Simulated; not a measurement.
# A ladder of settings on glassy 69GeO2-31ZnO (mol %) (78 atoms), part 3 of 3

Aim: see how far forces, energy, pressure and gap of glassy 69GeO2-31ZnO (mol %) (78 atoms) move when the settings change, and what each change costs. A setting counts as converged where the r.m.s. difference of forces stays under 1 % of the r.m.s. force.

Kohn-Sham DFT, PBE, PAW (set soft_2), plane waves.

The cell: 20 Ge, 9 Zn and 49 O. The quench rate of 20 K/ps far exceeds what a furnace or splat quench reaches. The network of bonds at the start is that of the classical potential that made the cell. Only the Γ point is sampled in the main run, in a cell whose shortest periodic width is 10 Å.

So far. Step 10 (Accuracy low): Forces differ from the reference by 0.001 meV/Å r.m.s., 1.0e-4 % of their size. The change had no effect here: energy, forces and cycles are those of the reference. Step 11 (A changed input): The fault in the input: an impossible spin (magnetization = {"spin_polarized": true, "initial_magnetization": 1}). The fix is to take out magnetization.

**12. The ladder side by side**

Differences are against the plane-wave reference (Kohn-Sham DFT, PBE, PAW (set soft_2), plane waves), whose r.m.s. force component is 1.14 eV/Å. Energies are set beside the reference only for runs with its functional, potentials and electron count. The program adds a Pulay correction for the finite basis to its stress, so pressure follows the cutoff otherwise than in a code without one. Times are for 4 threads of Arm Neoverse V2, shared host. The reference's time includes grids, which some other runs skip.

```
                       run  Δ force, r.m.s. (meV/Å)  share of r.m.s. force (%)  Δ energy (meV/atom)  Δ pressure (GPa)  Δ gap (eV)  cycles     time  host memory (GiB)
                 reference                        -                          -                    -                 -           -      10     21 s                1.6
             cutoff 200 eV                      415                       36.4                 7608              3.11      -0.553      12     11 s               0.78
             cutoff 600 eV                     1.86                      0.164                -5.36           -0.0294      0.0014      10     33 s                2.6
  support functions medium                     4.91                      0.431                -7.95           -0.0896       0.001      17  3.8 min                3.1
           functional RPBE                     58.1                       5.11                    -              3.29      0.0966      10     21 s                1.6
              k-mesh 2×2×2                     14.4                       1.26                -4.32            0.0654      0.0167      10  3.2 min                6.0
functional r2SCAN (500 eV)                      152                       13.4                    -             -5.70       0.516      10     46 s                3.4
         dispersion D3(BJ)                     5.67                      0.498                    -             -1.63           0      10     20 s                1.6
              accuracy low                    0.001                     1.0e-4                    0                 0           0      10     20 s                1.6
```

**13. The reference in detail**

The comparisons rest on this run, so its electronic structure is set out here.

Neighbours are counted within 2.12 Å (O-Ge), 2.43 Å (O-Zn).

Length of the force by element and coordination:

```csv
element,coordination,atoms,mean length of the force (eV/Å),spread,least,most
Ge,all,20,2.18,0.896,0.642,3.85
Ge,4,19,2.19,0.918,0.642,3.85
Ge,5,1,2.04,0,2.04,2.04
O,all,49,1.73,0.809,0.345,3.99
O,2,33,1.76,0.861,0.345,3.99
O,3,14,1.71,0.685,0.840,3.05
O,4,2,1.42,0.622,0.800,2.04
Zn,all,9,1.17,0.359,0.578,1.71
Zn,3,2,1.22,0.0709,1.15,1.29
Zn,4,6,1.26,0.354,0.751,1.71
Zn,5,1,0.578,0,0.578,0.578
```

Löwdin charges by element and coordination (they lack the spilled electrons, 0.052 e an atom on average):

```
element  coordination  atoms  mean charge (e)  spread   least    most
     Ge           all     20             1.60  0.0318    1.54    1.66
     Ge             4     19             1.61  0.0311    1.54    1.66
     Ge             5      1             1.56       0    1.56    1.56
      O           all     49           -0.846  0.0958   -1.02  -0.738
      O             2     33           -0.795  0.0549  -0.945  -0.738
      O             3     14           -0.943  0.0799   -1.02  -0.791
      O             4      2           -0.996  0.0089   -1.00  -0.987
     Zn           all      9             1.48  0.0112    1.46    1.50
     Zn             3      2             1.48  0.0015    1.48    1.48
     Zn             4      6             1.48  0.0125    1.46    1.50
     Zn             5      1             1.50       0    1.50    1.50
```

States in the cell by windows of 1 eV, zero at the Fermi level; the larger projections on atomic orbitals stand beside the total:

```csv
from (eV),to (eV),total,O p,Zn d,Ge p,O s
-18,-17,39.3,0.2,0.2,5.8,30.4
-17,-16,16.8,0.1,0.1,2.2,13.4
-16,-15,0.3,0.0,0.0,0.0,0.2
-15,-11,0.0,0.0,0.0,0.0,0.0
-11,-10,4.0,2.3,0.0,0.1,0.2
-10,-9,11.2,6.5,0.1,0.5,0.7
-9,-8,8.7,5.1,0.3,0.6,0.6
-8,-7,12.9,7.6,1.3,1.1,0.7
-7,-6,39.4,17.1,17.0,3.5,0.4
-6,-5,68.2,22.9,38.6,4.9,0.4
-5,-4,40.0,16.3,19.1,2.1,0.7
-4,-3,43.7,31.7,6.0,3.0,1.6
-3,-2,59.5,52.0,3.3,1.8,0.9
-2,-1,65.1,59.9,2.6,0.9,0.5
-1,0,29.0,27.0,0.9,0.4,0.2
0,1,2.2,2.1,0.1,0.0,0.0
1,2,2.0,0.1,0.0,0.0,0.5
2,3,0.0,0.0,0.0,0.0,0.0
3,4,12.9,2.6,0.0,1.4,1.8
4,5,10.7,2.0,0.0,1.5,1.3
```

The curve was stored every 0.100 eV, coarse against its broadening of 0.08 eV, so these counts are rough.

With fixed occupations the program's Fermi level is the highest filled level; weight inside the gap is the broadening of levels at its edges.

Between -25 and -18 eV lie 242 more states.

The levels nearest the highest filled one (over half full), pooled over k-points and spins:

```
level less the highest filled one (eV)  occupation
                                -0.509           2
                                -0.248           2
                                -0.226           2
                                -0.129           2
                               -0.0736           2
                                     0           2
                                  1.41           0
                                  3.09           0
                                  3.14           0
                                  3.33           0
                                  3.48           0
                                  3.67           0
```

Valence density in the bc plane at fractional x = 0.635, with atoms of Ge and Zn and O within 0.2 Å of it. It is the smooth field of the valence electrons, not physical close to the nuclei.

Values in e/Å³, 13 rows by 16 columns, each cell a mean:
```
 0  0  0  0  2  5  1  0  0  0  1  9  2  0  0  0
 0  0  0  0  0  1  0  0  0  0  1  3  1  0  0  0
 0  0  0  0  0  1  0  0  0  0  1  4  1  0  0  0
 0  0  0  0  1  5  2  0  0  0  0  0  0  0  0  0
 0  0  0  0  0  2  1  0  0  0  1  1  0  0  0  0
10  1  0  0  0  0  0  0  0  0  3  4  0  0  0  1
 8  1  0  0  0  0  0  0  0  0  1  1  0  0  1  1
 0  0  1  0  5  6  0  0  0  0  0  1  1  0  1  0
 0  0  0  0  6  7  0  0  0  0  2  3  1  0  0  0
 0  0  0  0  0  0  0  1  4  1  2  3  0  0  0  0
 0  0  0  0  0  0  0  1  5  1  0  0  0  0  0  1
 0  1  1  0  0  0  0  0  0  1  0  0  0  0  0  1
 0  0  0  0  1  1  0  0  0  1  1 11  3  1  0  0
```
Columns run along b (10.5 Å), rows up along c (10.5 Å). Atoms in or near the plane, at fractional coordinates: Ge at (0.02, 0.53), Ge at (0.72, 0.99), Zn at (0.31, 0.37), O at (0.32, 0.96), O at (0.69, 0.30), O at (0.68, 0.57), O at (0.34, 0.71), O at (0.71, 0.83).

Electrostatic potential energy in the bc plane at fractional x = 0.635, with atoms of Ge and Zn and O within 0.2 Å of it. With pseudopotentials it is smooth inside the atoms' cores, unlike the true potential.

Ten even steps from '_' (-35 eV) to '@' (11 eV), each cell a mean:
```
@@@@@@@@@@@@@@##..____**@@@@@@@@@@%%**::____..++%%@@@@@@@@
@@@@@@@@@@@@@@%%--..::##@@@@@@@@@@@@%%++--::==##%%@@@@@@@@
@@@@@@@@@@@@@@@@%%##%%@@@@@@@@@@@@@@@@**::--##%%@@@@@@@@@@
@@@@@@@@@@@@@@@@@@%%%%%%@@@@@@@@@@@@%%::____++@@@@@@@@@@@@
@@@@@@@@@@@@@@@@@@%%%%@@@@@@@@@@@@@@%%--____**@@@@@@@@@@@@
@@@@@@@@@@@@@@@@%%==--##@@@@@@@@@@@@%%##**##@@@@@@@@@@@@@@
@@@@@@@@@@@@@@@@++____::@@@@@@@@@@%%%%####%%@@@@@@@@@@@@@@
@@@@@@@@@@@@@@@@##..__==@@@@@@@@@@%%%%####%%@@@@@@@@@@@@@@
####%%@@@@@@@@@@@@%%##%%@@@@@@@@@@@@%%####%%@@@@@@@@@@%%%%
::--++##@@@@@@@@@@@@@@@@@@@@@@@@@@@@**..__++@@@@@@@@%%##==
____::**%%@@@@@@@@@@@@@@@@@@@@@@@@@@==____--%%@@@@@@%%++..
____::**%%@@@@@@@@@@@@@@@@@@@@@@@@@@%%==--++##%%@@%%%%++..
::--++##%%@@@@%%####%%@@@@@@@@@@@@@@%%**==--==##%%######==
####%%%%%%%%%%++::::==##@@@@@@@@@@@@%%**--::==##%%%%%%%%%%
@@@@@@@@%%%%**::____..++%%@@@@@@@@@@%%##++++**%%@@@@@@@@@@
@@@@@@@@@@@@##::____..**%%%%%%@@@@@@##--::++%%@@@@@@@@@@@@
@@@@@@@@@@@@%%**====++%%%%%%****##%%==____::%%@@@@@@@@@@@@
%%@@@@@@@@@@@@%%%%%%%%%%%%++::..--##**::..++@@@@@@@@%%%%%%
**%%@@@@@@@@@@@@@@@@@@@@##--____..++%%%%%%@@@@@@@@%%**++++
==##@@@@@@@@@@@@@@@@@@@@%%++::..--**@@@@@@@@@@@@%%##==::::
++##%%%%@@@@@@%%%%%%@@@@@@%%##**##%%@@@@@@@@@@@@%%##++----
##%%@@%%@@@@%%%%%%%%%%@@@@@@@@@@%%%%%%%%######%%%%%%##****
@@@@@@@@@@@@%%%%##%%%%@@@@@@@@@@##**##==::::--##%%%%%%%%%%
@@@@@@@@@@@@@@%%==::==%%@@@@@@@@%%##**::____..++%%@@@@@@@@
```
Columns run along b (10.5 Å; values clipped at the 3rd and 97th percentile), rows up along c (10.5 Å). Atoms in or near the plane, at fractional coordinates: Ge at (0.02, 0.53), Ge at (0.72, 0.99), Zn at (0.31, 0.37), O at (0.32, 0.96), O at (0.69, 0.30), O at (0.68, 0.57), O at (0.34, 0.71), O at (0.71, 0.83).

Mean Löwdin charges: Ge +1.60, O -0.85, Zn +1.48 e (they miss 0.59 % of the electrons, so they add up to more than the cell's charge).

**14. Distances and neighbours**

Bonds and neighbours are counted at the geometry of the runs.

Density 4.09 g/cm³, 14.71 Å³ an atom.

Pair distribution functions g(r), in bins of 0.2 Å:

| r (Å) | total | O-O | O-Ge | O-Zn | Ge-Ge | Ge-Zn | Zn-Zn |
| --- | --- | --- | --- | --- | --- | --- | --- |
| 1.60 | 0.96 | 0.00 | 3.00 | 0.00 | 0.00 | 0.00 | 0.00 |
| 1.80 | 3.20 | 0.00 | 9.42 | 1.18 | 0.00 | 0.00 | 0.00 |
| 2.00 | 1.02 | 0.00 | 0.13 | 6.74 | 0.00 | 0.00 | 0.00 |
| 2.20 | 0.16 | 0.00 | 0.00 | 1.08 | 0.00 | 0.00 | 0.00 |
| 2.40 | 0.13 | 0.13 | 0.16 | 0.17 | 0.00 | 0.00 | 0.00 |
| 2.60 | 0.76 | 1.86 | 0.07 | 0.00 | 0.00 | 0.00 | 0.00 |
| 2.80 | 1.63 | 3.70 | 0.24 | 0.13 | 0.00 | 0.32 | 4.19 |
| 3.00 | 0.87 | 1.61 | 0.10 | 0.11 | 0.51 | 1.35 | 5.18 |
| 3.20 | 0.90 | 0.75 | 0.22 | 0.93 | 2.85 | 3.43 | 1.16 |
| 3.40 | 0.98 | 0.76 | 0.64 | 0.63 | 2.76 | 2.89 | 1.93 |
| 3.60 | 0.66 | 0.55 | 0.65 | 0.72 | 0.90 | 0.99 | 0.91 |
| 3.80 | 0.93 | 0.71 | 1.25 | 1.22 | 0.47 | 0.53 | 0.79 |
| 4.00 | 0.92 | 0.62 | 1.21 | 1.62 | 0.71 | 0.00 | 0.00 |
| 4.20 | 1.17 | 0.71 | 1.89 | 1.48 | 0.39 | 0.72 | 0.00 |
| 4.40 | 1.13 | 0.73 | 1.81 | 1.08 | 0.70 | 1.04 | 0.00 |
| 4.60 | 1.17 | 0.85 | 1.43 | 1.81 | 1.29 | 0.47 | 0.00 |
| 4.80 | 0.96 | 1.02 | 0.85 | 0.94 | 0.99 | 1.08 | 1.46 |
| 5.00 | 0.95 | 1.10 | 0.88 | 0.75 | 0.73 | 1.01 | 1.35 |

Bonds by pair of elements; cutoffs follow the first minimum of g(r), held within bounds set by covalent radii, and pairs that aren't listed don't count as bonded:

| pair A-B | cutoff (Å) | bonds | mean length (Å) | spread (Å) | shortest (Å) | B about A | A about B |
| --- | --- | --- | --- | --- | --- | --- | --- |
| O-Ge | 2.12 | 81 | 1.74 | 0.049 | 1.64 | 1.65 | 4.05 |
| O-Zn | 2.43 | 35 | 2.02 | 0.095 | 1.88 | 0.714 | 3.89 |

How many atoms have how many bonded neighbours:

```csv
element,mean,2,3,4,5
Ge,4.05,0,0,19,1
O,2.37,33,14,2,0
Zn,3.89,0,2,6,1
```

Oxygen atoms by the number of network formers (Si, P, Ge, B, Al, As, Ga) bound to them:

| network formers bound to O | O atoms | per cent |
| --- | --- | --- |
| 0 | 0 | 0 |
| 1 | 17 | 34.7 |
| 2 | 32 | 65.3 |

Network units: each former by its oxygen neighbours and how many of them bridge to another former:

```csv
former,O neighbours,bridging O,atoms
Ge,4,2,3
Ge,4,3,10
Ge,4,4,6
Ge,5,4,1
```

Rings of the network by King's shortest-path rule, up to 12 atoms, one path for each pair of neighbours; H, halogens, alkali and alkaline-earth atoms are left out, and the last column divides by all other atoms, bonded or not:

```
ring size (atoms)  rings  per network atom
                4      6             0.077
                6     10             0.128
                8     16             0.205
               10     27             0.346
               12     21             0.269
```

For some of the pairs, g(r) has its first main peak near 2.8 Å (O-O), 1.7 Å (O-Ge), 2.0 Å (O-Zn), 3.3 Å (Ge-Ge), 3.3 Å (Ge-Zn) and 2.9 Å (Zn-Zn). By these cutoffs 95 % of Ge atoms have 4, 67 % of O atoms have 2 and 67 % of Zn atoms have 4 bonded neighbours. Counting bonds to Ge alone, not to Zn, 65 % of the oxygens join two of these atoms and 35 % one. The commonest Ge unit has 4 oxygens, 3 of them shared with other formers (10 of 20 atoms). Rings of 10 atoms are the most common (34 % of those counted); sizes run from 4 to 12, where the search stops.

A closer look about O73, which has 4 bonded neighbours where the commonest count for O is 2: 12 atoms, nearest first, numbered in the order of the input, with positions taken from that point.

| atom | x | y | z | distance (Å) | bonds | Löwdin charge (e) | Fx | Fy | Fz (eV/Å) |
| --- | --- | --- | --- | --- | --- | --- | --- | --- | --- |
| O73 | 0.00 | 0.00 | 0.00 | 0.00 | 4 | -0.99 | 0.60 | 1.42 | 1.34 |
| Ge12 | -0.21 | -0.75 | -1.56 | 1.74 | 4 | 1.58 | 0.37 | -3.03 | -0.23 |
| Zn24 | 1.30 | 0.65 | 1.43 | 2.04 | 4 | 1.47 | 1.06 | 0.38 | 1.28 |
| Zn21 | -1.01 | 1.81 | 0.07 | 2.07 | 4 | 1.46 | -0.89 | 1.32 | 0.49 |
| Zn22 | -1.43 | -0.43 | 1.67 | 2.24 | 4 | 1.48 | -0.61 | -0.74 | 0.07 |
| O55 | -2.50 | 0.62 | 0.40 | 2.61 | 3 | -1.01 | 1.35 | 0.17 | 0.67 |
| O77 | -0.57 | -2.41 | -1.09 | 2.71 | 2 | -0.80 | 0.29 | 0.75 | -0.91 |
| O48 | 1.42 | -0.81 | -2.23 | 2.77 | 2 | -0.77 | -0.53 | 1.95 | 0.05 |
| O78 | -0.19 | 0.35 | 2.84 | 2.87 | 3 | -1.02 | -0.10 | 0.27 | -2.26 |
| O33 | -1.43 | -0.26 | -2.63 | 3.01 | 2 | -0.76 | -0.72 | 0.73 | 0.16 |
| O31 | 1.73 | 2.45 | 0.36 | 3.02 | 3 | -0.99 | -1.18 | -2.16 | -0.92 |
| O53 | -0.64 | 2.52 | -1.73 | 3.12 | 3 | -0.98 | 0.11 | -1.24 | 0.45 |

The column of bonds counts only the pairs O-Ge within 2.12 Å, O-Zn within 2.43 Å; other neighbours, such as metal atoms beside each other in a compound, aren't counted, and periodic images can show an atom twice.

**15. What came out**

| Item | Value |
| --- | --- |
| free energy per atom | -1840.5108 eV/atom |
| pressure | 6.927 GPa |
| r.m.s. force component | 1.139 eV/Å |
| gap (highest filled to lowest empty level) | 1.406 eV |
| wall time of the 9 DFT runs | 9.8 min |

What this shows: Tightening the reference moves its forces by 0.16 % with a cutoff of 600 eV and 1.3 % with the k-mesh 2×2×2, so it isn't converged in k-sampling. Of the other numerical variants, support functions medium (0.43 %) stays within 1 % of the reference; cutoff 200 eV (36 %) lies over 1 %. Accuracy low had no effect here: forces stay within 0.002 meV/Å and the energy within 0.002 meV/atom. Among the changes of functional, dispersion, potentials or spin set against this reference, functional r2SCAN (500 eV) moves the forces most, by 152 meV/Å r.m.s. (13 %). At 78 atoms the run with support functions medium takes roughly 11 times the time of plane waves (whose run also made extra analyses, so the like-for-like ratio is larger), in 17 SCF cycles against 10. In energy the support functions at preset levels lie below plane waves at 420 eV. Their grid holds more waves than that cutoff, so part of the difference is likely the reference's own basis error.

Between filled and empty levels lie 1.41 eV (at Γ alone); a semilocal functional tends to put such gaps too low. In a disordered cell it changes from sample to sample, and tail or defect levels can set it. With the cutoffs above, 95 % of Ge atoms have 4, 67 % of O atoms have 2 and 67 % of Zn atoms have 4 bonded neighbours.

Caveats: The force components of 1.1 eV/Å r.m.s. reflect the temperature of the frame as well as the gap between the generating potential and DFT. The pressure of 6.9 GPa is that of one thermal frame, in which the classical model's bond lengths enter as well as the volume, without the kinetic term.

[Logs are printed without paths, hosts, clocks, repeated set-up lines and the standing remarks that a program may print on its own settings, such as how far it seeks lower states.]

[Hosts, paths, dates, database ids (printed as entryN), source tags and the programs' standing remarks are cut or masked in the printed files.]
